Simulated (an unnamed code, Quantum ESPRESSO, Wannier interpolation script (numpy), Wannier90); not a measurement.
# 2H MoBr2 monolayer: anomalous Hall and Nernst conductivities from Wannier functions, part 3 of 3

Wanted: a Wannier model of 2H MoBr2 monolayer with spin–orbit coupling, checked against the run, and its Hall response.

Quantum ESPRESSO and Wannier90; PBE with U = 1 eV on Mo, plane waves, spinors with spin–orbit coupling; Wannier interpolation.

So far. Step 4 (The state with spin–orbit coupling): The run ends ferromagnetic, in the typed pattern.

## 11. Sums over the zone

Level of this step: Wannier interpolation of PBE+U plane-wave DFT on spinors with spin-orbit coupling, PseudoDojo norm-conserving fully relativistic potentials; rigid bands, intrinsic parts; majority spin along the axis (Wannier interpolation script (numpy)).

Now the model is summed over the zone. Several meshes show the convergence; the finer ones use the symmetry of the state to skip equivalent points.

A script takes Wannier90's subspace and gauge as they are, with no iterations of its own, and reads the exact spin matrices. Pairs of states closer than 0.02 eV are damped in the spin and orbital sums (the key broadening serves the optics alone). Meshes are rounded to multiples of the Wannier mesh, and the results are averaged over the point group, which imposes its zeros and equalities. The cell holds 16.6 Å along the normal, vacuum included. Logs give S/cm of that cell; tables and results give the sheet's conductance, and components with a current or field along the normal have no meaning. The axis is that of the majority spin, which the programs print as a positive magnetization.

berry.in

```
seed = w
model = wannier90
reduce_mesh = true
fermi_energy = 1.43416
temperature = 100
threads = 4
electrons = 20
moments = 0.000 0.000 1.567  -0.000 -0.000 0.038  0.000 0.000 0.038
meshes = 55 55 1  115 115 1  170 170 1
outer_window = -16.17 20.23
frozen_window = -16.17 3.39
broadening = 0.05
plane = -0.5 -0.5 -0.0  1 0 0  0 1 0
plane_points = 61
node_window = 0.2
node_mesh = 14
```

On the command line:

```bash
> python berry.py berry.in
```

The log of the run:

```text
Wannier interpolation of Berry-phase quantities

 bands 94, functions 28, k-points 25 (5 5 1), neighbours 8
 states in the outer window: 83 to 93; frozen: 25 to 27
 subspace: Omega_I = 34.5068 A^2 [...]; least singular value of the projections 2.81e-01; [...]; share on the trial orbitals 0.9677
 total spread 43.6851 A^2
   n      centre (A)                     spread (A^2)
   1    0.0000    0.0000    8.2750     2.8790
   2   -0.0001    0.0001    8.2750     2.7599
   3    0.0000    0.0000    8.2750     1.3698
   4    0.0000    0.0000    8.2750     1.6149
   5    0.0000    0.0023    8.2750     1.3950
   6    0.0000   -0.0024    8.2750     1.5544
[...]
sums are averaged over 12 operations of the point group (6 with time reversal)
 Fermi level of the model for 20 electrons at 100 K: 1.4232 eV (-11 meV from the typed one)
 model ready after 1 s

 anomalous Hall conductivity at the Fermi level (S/cm)
   mesh            T = 0: yz          zx          xy    |  T: yz          zx          xy       seconds   points summed
   55   55    1          0.0         0.0      -149.0  |         0.0         0.0      -142.3       1.0      3025
  115  115    1          0.0         0.0      -142.6  |         0.0         0.0      -141.3       0.9      2500
  170  170    1          0.0         0.0      -143.4  |         0.0         0.0      -141.5       1.7      5250
 mesh 55 55 1: spin Hall z:xy x:yz y:zx      64.1      -4.9      -2.9; orbital     284.5    -171.7     233.7; Nernst   0.000   0.000   0.236
 mesh 115 115 1: spin Hall z:xy x:yz y:zx      63.6      -4.9      -2.9; orbital     283.1    -171.8     232.3; Nernst   0.000   0.000   0.243
 mesh 170 170 1: spin Hall z:xy x:yz y:zx      63.8      -4.9      -2.9; orbital     283.5    -171.8     232.7; Nernst   0.000   0.000   0.242
 largest part removed by the averaging on the shifted mesh 55 55 1 (noise of model and mesh): ahc 0, shc 0, ohc 0

 at the Fermi level, T = 100 K: states below 20.000, density of states 1.585 /eV a cell
 anomalous Nernst conductivity yz zx xy (A/(m K)):     0.000     0.000     0.242
 plasma energies xx yy zz (eV):    1.014    1.014    0.000
 spin moment of the model (muB):    0.000    0.000    1.997
 orbital moment about the atoms (muB):   0.0000   0.0000  -0.1061
 spin Hall conductivity ((hbar/e) S/cm); rows current, columns field
   x         0.0        0.0        0.0
             0.0        0.0       -4.9
             0.0        2.9        0.0
   y         0.0        0.0        4.9
             0.0        0.0        0.0
            -2.9        0.0        0.0
   z         0.0       63.8        0.0
           -63.8        0.0        0.0
             0.0        0.0        0.0
 orbital (atom-centred) Hall conductivity ((hbar/e) S/cm); rows current, columns field
   x         0.0        0.0        0.0
             0.0        0.0     -171.8
             0.0     -232.7        0.0
   y         0.0        0.0      171.8
             0.0        0.0        0.0
           232.7        0.0        0.0
   z         0.0      283.5        0.0
          -283.5        0.0        0.0
             0.0        0.0        0.0
[...]
curvature map on 61 x 61 points: largest |Omega| x y z (A^2)        0.0        0.0       35.8

 touching points of neighbouring bands within 0.2 eV: 0 found (0 s; the search isn't exhaustive)
    k (fractional)              lower band  E-EF (eV)  Chern number

 done after 6 s
```

It took 6.7 s on 4 threads of Arm Neoverse V2, shared host; peak memory 0.19 GiB.

The model follows the run's bands within 1.5 eV of the Fermi energy to 18 meV r.m.s. and 91 meV at worst, inside the 50 and 400 meV that were set as limits.

On the meshes from coarse to fine the Hall conductance at 100 K reads -0.608, -0.604 and -0.605 e²/h. The last step changes it by under 1 %, so at the Fermi energy the sum has settled for this model.

On the meshes from coarse to fine the spin Hall component z:xy at 100 K reads 0.274, 0.272 and 0.273 (hbar/e) e²/h. The last step changes it by under 1 %, so at the Fermi energy the sum has settled for this model.

T = 100 K, mesh [170, 170, 1]. The anomalous Hall conductivity, xy by shift of the Fermi energy, zero at the neutral filling:

| shift of the Fermi energy (eV) | anomalous Hall conductivity, xy (e²/h) |
| --- | --- |
| -1.50 | 0 |
| -1.40 | 0 |
| -1.35 | 0 |
| -1.25 | 0 |
| -1.20 | 0 |
| -1.10 | -0.012 |
| -1.00 | -0.007 |
| -0.95 | -0.029 |
| -0.85 | -0.047 |
| -0.75 | -0.033 |
| -0.70 | -0.198 |
| -0.60 | -1.81 |
| -0.55 | -1.31 |
| -0.45 | -1.11 |
| -0.35 | -0.472 |
| -0.30 | -0.207 |
| -0.20 | -0.181 |
| -0.10 | -0.121 |
| -0.05 | -0.322 |
| 0.00 | -0.604 |
| 0.05 | -0.752 |
| 0.10 | -0.832 |
| 0.20 | -0.594 |
| 0.30 | -0.379 |
| 0.35 | -0.33 |
| 0.45 | -0.289 |
| 0.55 | -0.308 |
| 0.60 | -0.326 |
| 0.70 | -0.629 |
| 0.75 | -0.998 |
| 0.85 | -1.26 |
| 0.95 | -1.95 |
| 1.00 | -0.87 |
| 1.10 | 0.877 |
| 1.20 | 0.603 |
| 1.25 | 0.264 |
| 1.35 | 0.097 |
| 1.40 | 0.073 |
| 1.50 | 0.042 |

T = 100 K, mesh [170, 170, 1]. Table of anomalous Nernst conductivity, xy by shift of the Fermi energy, zero at the neutral filling:

| shift of the Fermi energy (eV) | anomalous Nernst conductivity, xy (nA/K) |
| --- | --- |
| -1.50 | 0 |
| -1.35 | 0 |
| -1.20 | 0 |
| -1.05 | -0.031 |
| -0.95 | 0.061 |
| -0.80 | -0.01 |
| -0.65 | 2.14 |
| -0.50 | -0.543 |
| -0.35 | -0.745 |
| -0.20 | -0.023 |
| -0.05 | 0.607 |
| 0.00 | 0.401 |
| 0.05 | 0.197 |
| 0.20 | -0.303 |
| 0.35 | -0.07 |
| 0.50 | 0.017 |
| 0.65 | 0.194 |
| 0.80 | -0.114 |
| 0.95 | -1.68 |
| 1.05 | -1.76 |
| 1.20 | 0.975 |
| 1.35 | 0.043 |
| 1.50 | -0.063 |

Bands and moments of 0 K. The anomalous Nernst conductivity, xy by T:

| T (K) | anomalous Nernst conductivity, xy (nA/K) |
| --- | --- |
| 50 | 0.204 |
| 100 | 0.401 |
| 150 | 0.601 |
| 200 | 0.784 |
| 300 | 1.06 |
| 400 | 1.20 |
| 500 | 1.24 |

T = 100 K, mesh [170, 170, 1]. Spin Hall conductivity, z:xy against shift of the Fermi energy, zero at the neutral filling:

shift of the Fermi energy (eV), spin Hall conductivity, z:xy ((hbar/e) e²/h) and a bar from the least value:
```
    -1.50       0.01 ###
    -1.35       0.01 ###
    -1.20       0.01 ###
    -1.05      -0.01 ##
    -0.95      -0.04 ##
    -0.80      -0.05 #
    -0.65       0.49 #############
    -0.50       0.40 ###########
    -0.35       0.09 #####
    -0.20      -0.09 #
    -0.05       0.10 #####
     0.00       0.27 ########
     0.05       0.34 ##########
     0.20       0.28 #########
     0.35       0.15 ######
     0.50       0.12 #####
     0.65       0.13 #####
     0.80       0.57 ###############
     0.95       1.26 ##############################
     1.05      -0.12 
     1.20      -0.10 
     1.35       0.04 ###
     1.50       0.01 ###
```

Sign(Ω) log10(1 + |Ω|/Å²), Ω along z of the filled states over k along [1.0, 0.0, 0.0] and k along [0.0, 1.0, 0.0].

Ten even steps from '_' (-1.49) to '@' (1.49), each cell a mean:
```
++====--------::::------======++********##########********++
++++++====--------------======++++****######%%%%######******
**++++++======----------======++++****######%%%%%%%%######**
****++++++======--------======++++++****####%%@@@@@@%%####**
##****++++++++==----------====++++++******##%%%%@@@@%%%%####
##********++++++==--::::--====++++********######%%%%%%%%####
##************++++==--::::--==++++************##############
******************++**======****++******************######**
********************@@%%####%%@@%%**************************
**++++++++++********@@@@@@%%%%@@@@@@********++++++++++******
++++++++++++++++++**%%@@@@%%++**@@@@%%**++++++++++++++++++++
====================++**%%%%**++##%%%%**====================
==================--::--==##%%%%@@%%##==--::--==============
--------------------::::::==##@@@@@@%%++--::::--------------
----------------------------++##%%%%%%##==------------------
::::::::::::::------------====++++****++++++==------------::
::::........::::::------======++++********++++====--------::
::::..______..::::------======++++**********++++======------
--::::..______..::------======++++************++++++====----
------::........::------======++++++************++++++====--
==------::::..::::--------====++++******************++++====
====------::::::::--------====++++********######********++++
```
Columns: k along [1.0, 0.0, 0.0] from -0.5 to 0.5; rows upwards: k along [0.0, 1.0, 0.0] from -0.5 to 0.5.

## 12. Spin Hall conductivity by postw90

postw90 gives one component by its own formula, as a check of size and sign.

w.win

```
(the same file with)
berry = true
berry_task = shc
shc_method = qiao
berry_kmesh = 50 50 1
shc_alpha = 1
shc_beta = 2
shc_gamma = 3
kubo_adpt_smr = false
kubo_smr_fixed_en_width = 0.05
fermi_energy_min = 0.4342
fermi_energy_max = 2.4342
fermi_energy_step = 0.1
```

On the command line:

```bash
> OMP_NUM_THREADS=1 mpirun -n 4 postw90.x w > shc.out
```

The log of the run:

```text
[excerpt: banners, tables of k-points and intermediate centres left out]
                                    SYSTEM
                                    ------
                              Lattice Vectors (Ang)
                    a_1     3.556312   0.000000   0.000000
                    a_2    -1.778156   3.079857   0.000000
                    a_3     0.000000   0.000000  16.550000
                   Unit Cell Volume:     181.27101  (Ang^3)
                        Reciprocal-Space Vectors (Ang^-1)
                    b_1     1.766770   1.020045  -0.000000
                    b_2     0.000000   2.040090   0.000000
                    b_3     0.000000  -0.000000   0.379649
 *----------------------------------------------------------------------------*
 |   Site       Fractional Coordinate          Cartesian Coordinate (Ang)     |
 +----------------------------------------------------------------------------+
 | mo   1   0.00000   0.00000   0.50000   |    0.00000   0.00000   8.27500    |
 | br   1   0.33333   0.66667   0.60408   |   -0.00000   2.05324   9.99756    |
 | br   2   0.33333   0.66667   0.39592   |   -0.00000   2.05324   6.55244    |
 *----------------------------------------------------------------------------*
 *-------------------------------- POSTW90 -----------------------------------*
 |  Number of Wannier Functions               :                28             |
 |  Number of electrons per state             :                 1             |
 |  Scissor shift applied to conduction bands :             0.000             |
 |  Number of valence bands                   :       not defined             |
 |  Fermi energy     :      21 steps from    0.434 to    2.434 eV             |
 |  Output verbosity (1=low, 5=high)          :                 1             |
[... cut ...]
 | Completeness relation is fully satisfied [Eq. (B1), PRB 56, 12847 (1997)]  |
 +----------------------------------------------------------------------------+
 |                  b_k Vectors (Ang^-1) and Weights (Ang^2)                  |
 |                  ----------------------------------------                  |
 |            No.         b_k(x)      b_k(y)      b_k(z)        w_b           |
 |            ---        --------------------------------     --------        |
 +----------------------------------------------------------------------------+
 |                           b_k Directions (Ang^-1)                          |
 |                           -----------------------                          |
 |            No.           x           y           z                         |
 |            ---        --------------------------------                     |
 +----------------------------------------------------------------------------+
 Reading restart information from file w.chk :
 written on   at 20:34:20 ... done
 Reading overlaps from w.mmn in get_AA_R
 Computed and read Wannier centres different. This can happen for guiding_centres=T
 Reading spin matrices from w.spn in get_SS_R : Created
 Reading spin matrices from w.spn in get_SHC_R : Created
 Reading overlaps from w.mmn in get_SHC_R
 Properties calculated in module  b e r r y
   * Spin Hall Conductivity
     Qiao's SHC (Phys.Rev.B 98.214402)
     Fermi energy scan
 Calculation started
   k-points       wall      diff
 Interpolation grid: 50 50 1
 Using fixed smearing
       fixed smearing width    0.050 eV
 Output data files related to Spin Hall conductivity:
   * w-shc-fermiscan.dat
 All done: postw90 exiting
```

T = 0 K, mesh [50, 50, 1]. Spin Hall conductivity, z:xy against shift of the Fermi energy, zero at the Fermi energy typed for the model:

| shift of the Fermi energy (eV) | spin Hall conductivity, z:xy ((hbar/e) e²/h) |
| --- | --- |
| -1.000 | -0.038 |
| -0.900 | -0.051 |
| -0.800 | -0.047 |
| -0.700 | 0.053 |
| -0.600 | 0.558 |
| -0.500 | 0.297 |
| -0.400 | 0.242 |
| -0.300 | -0.06 |
| -0.200 | -0.081 |
| -0.100 | -0.031 |
| 0.000 | 0.291 |
| 0.100 | 0.37 |
| 0.200 | 0.254 |
| 0.300 | 0.178 |
| 0.400 | 0.132 |
| 0.500 | 0.131 |
| 0.600 | 0.142 |
| 0.700 | 0.318 |
| 0.800 | 0.626 |
| 0.900 | 1.35 |
| 1.000 | 0.066 |

The scan is centred on the Fermi energy typed for the model. At zero temperature and on this coarse mesh it is a rough check: at zero shift it gives 0.291 against 0.273 from the script's dense sum.

## 13. A check by hand

The log gives -141.5 S/cm for a cell 16.55 Å high. A sheet's conductance is that value times the height: -141.5 S/cm × 16.55×10⁻⁸ cm = -2.342×10⁻⁵ S. One quantum is e²/h = 3.874×10⁻⁵ S, so the sheet carries -0.605 e²/h, whatever the vacuum.

## 14. Results

| Item | Value |
| --- | --- |
| state | ferromagnetic |
| anomalous Hall conductivity at 100 K, σ_xy | -0.605 e²/h |
| anomalous Nernst conductivity at 100 K, α_xy | 0.401 nA/K |
| spin Hall conductivity z:xy (spin:current,field) at 100 K | 0.273 (hbar/e) e²/h |
| Wannier functions | 28, miss along the path 18 meV r.m.s. near the Fermi energy |

In words: At 100 K the intrinsic Hall conductivity of the sheet is -0.605 e²/h. The spin Hall conductivity z:xy is 0.273 (hbar/e) e²/h. Within ±1.0 eV this spin Hall component is largest in size, about 1.3, with the Fermi energy shifted by 0.90 eV; away from zero shift the mesh wasn't checked. A shift of the Fermi energy by ±0.1 eV moves the largest component between -0.832 and -0.121 e²/h, so doping, disorder or another functional can change it much. The curvature on the map reaches about 36 Å². In the results only the spin Hall component with the spin along the moments is given; where spin–orbit splittings are small, it also hangs on the damping of close pairs (0.02 eV here). Only the intrinsic part is computed; wherever there are carriers, scattering adds side-jump and skew parts of either sign. The typed magnetic state was kept; it was not shown to be the lowest, and a real sample may order otherwise.

[Logs and program files are shortened in this print: banners, set-up blocks, solver, clock and traceback lines can be left out without a mark of their own.]

[Logs are printed without paths, hosts, clocks, repeated set-up lines and the standing remarks that a program may print on its own settings, such as how far it seeks lower states.]

[Hosts, paths, dates, database ids (printed as entryN), source tags and the programs' standing remarks are cut or masked in the printed files.]

[Where a cell is said to come from a database of computed structures, the database is the Materials Project.]

[Lattice constants of own cells that a recipe calls measured were typed without a cited source.]

[This study's Quantum ESPRESSO runs used version 7.5.]
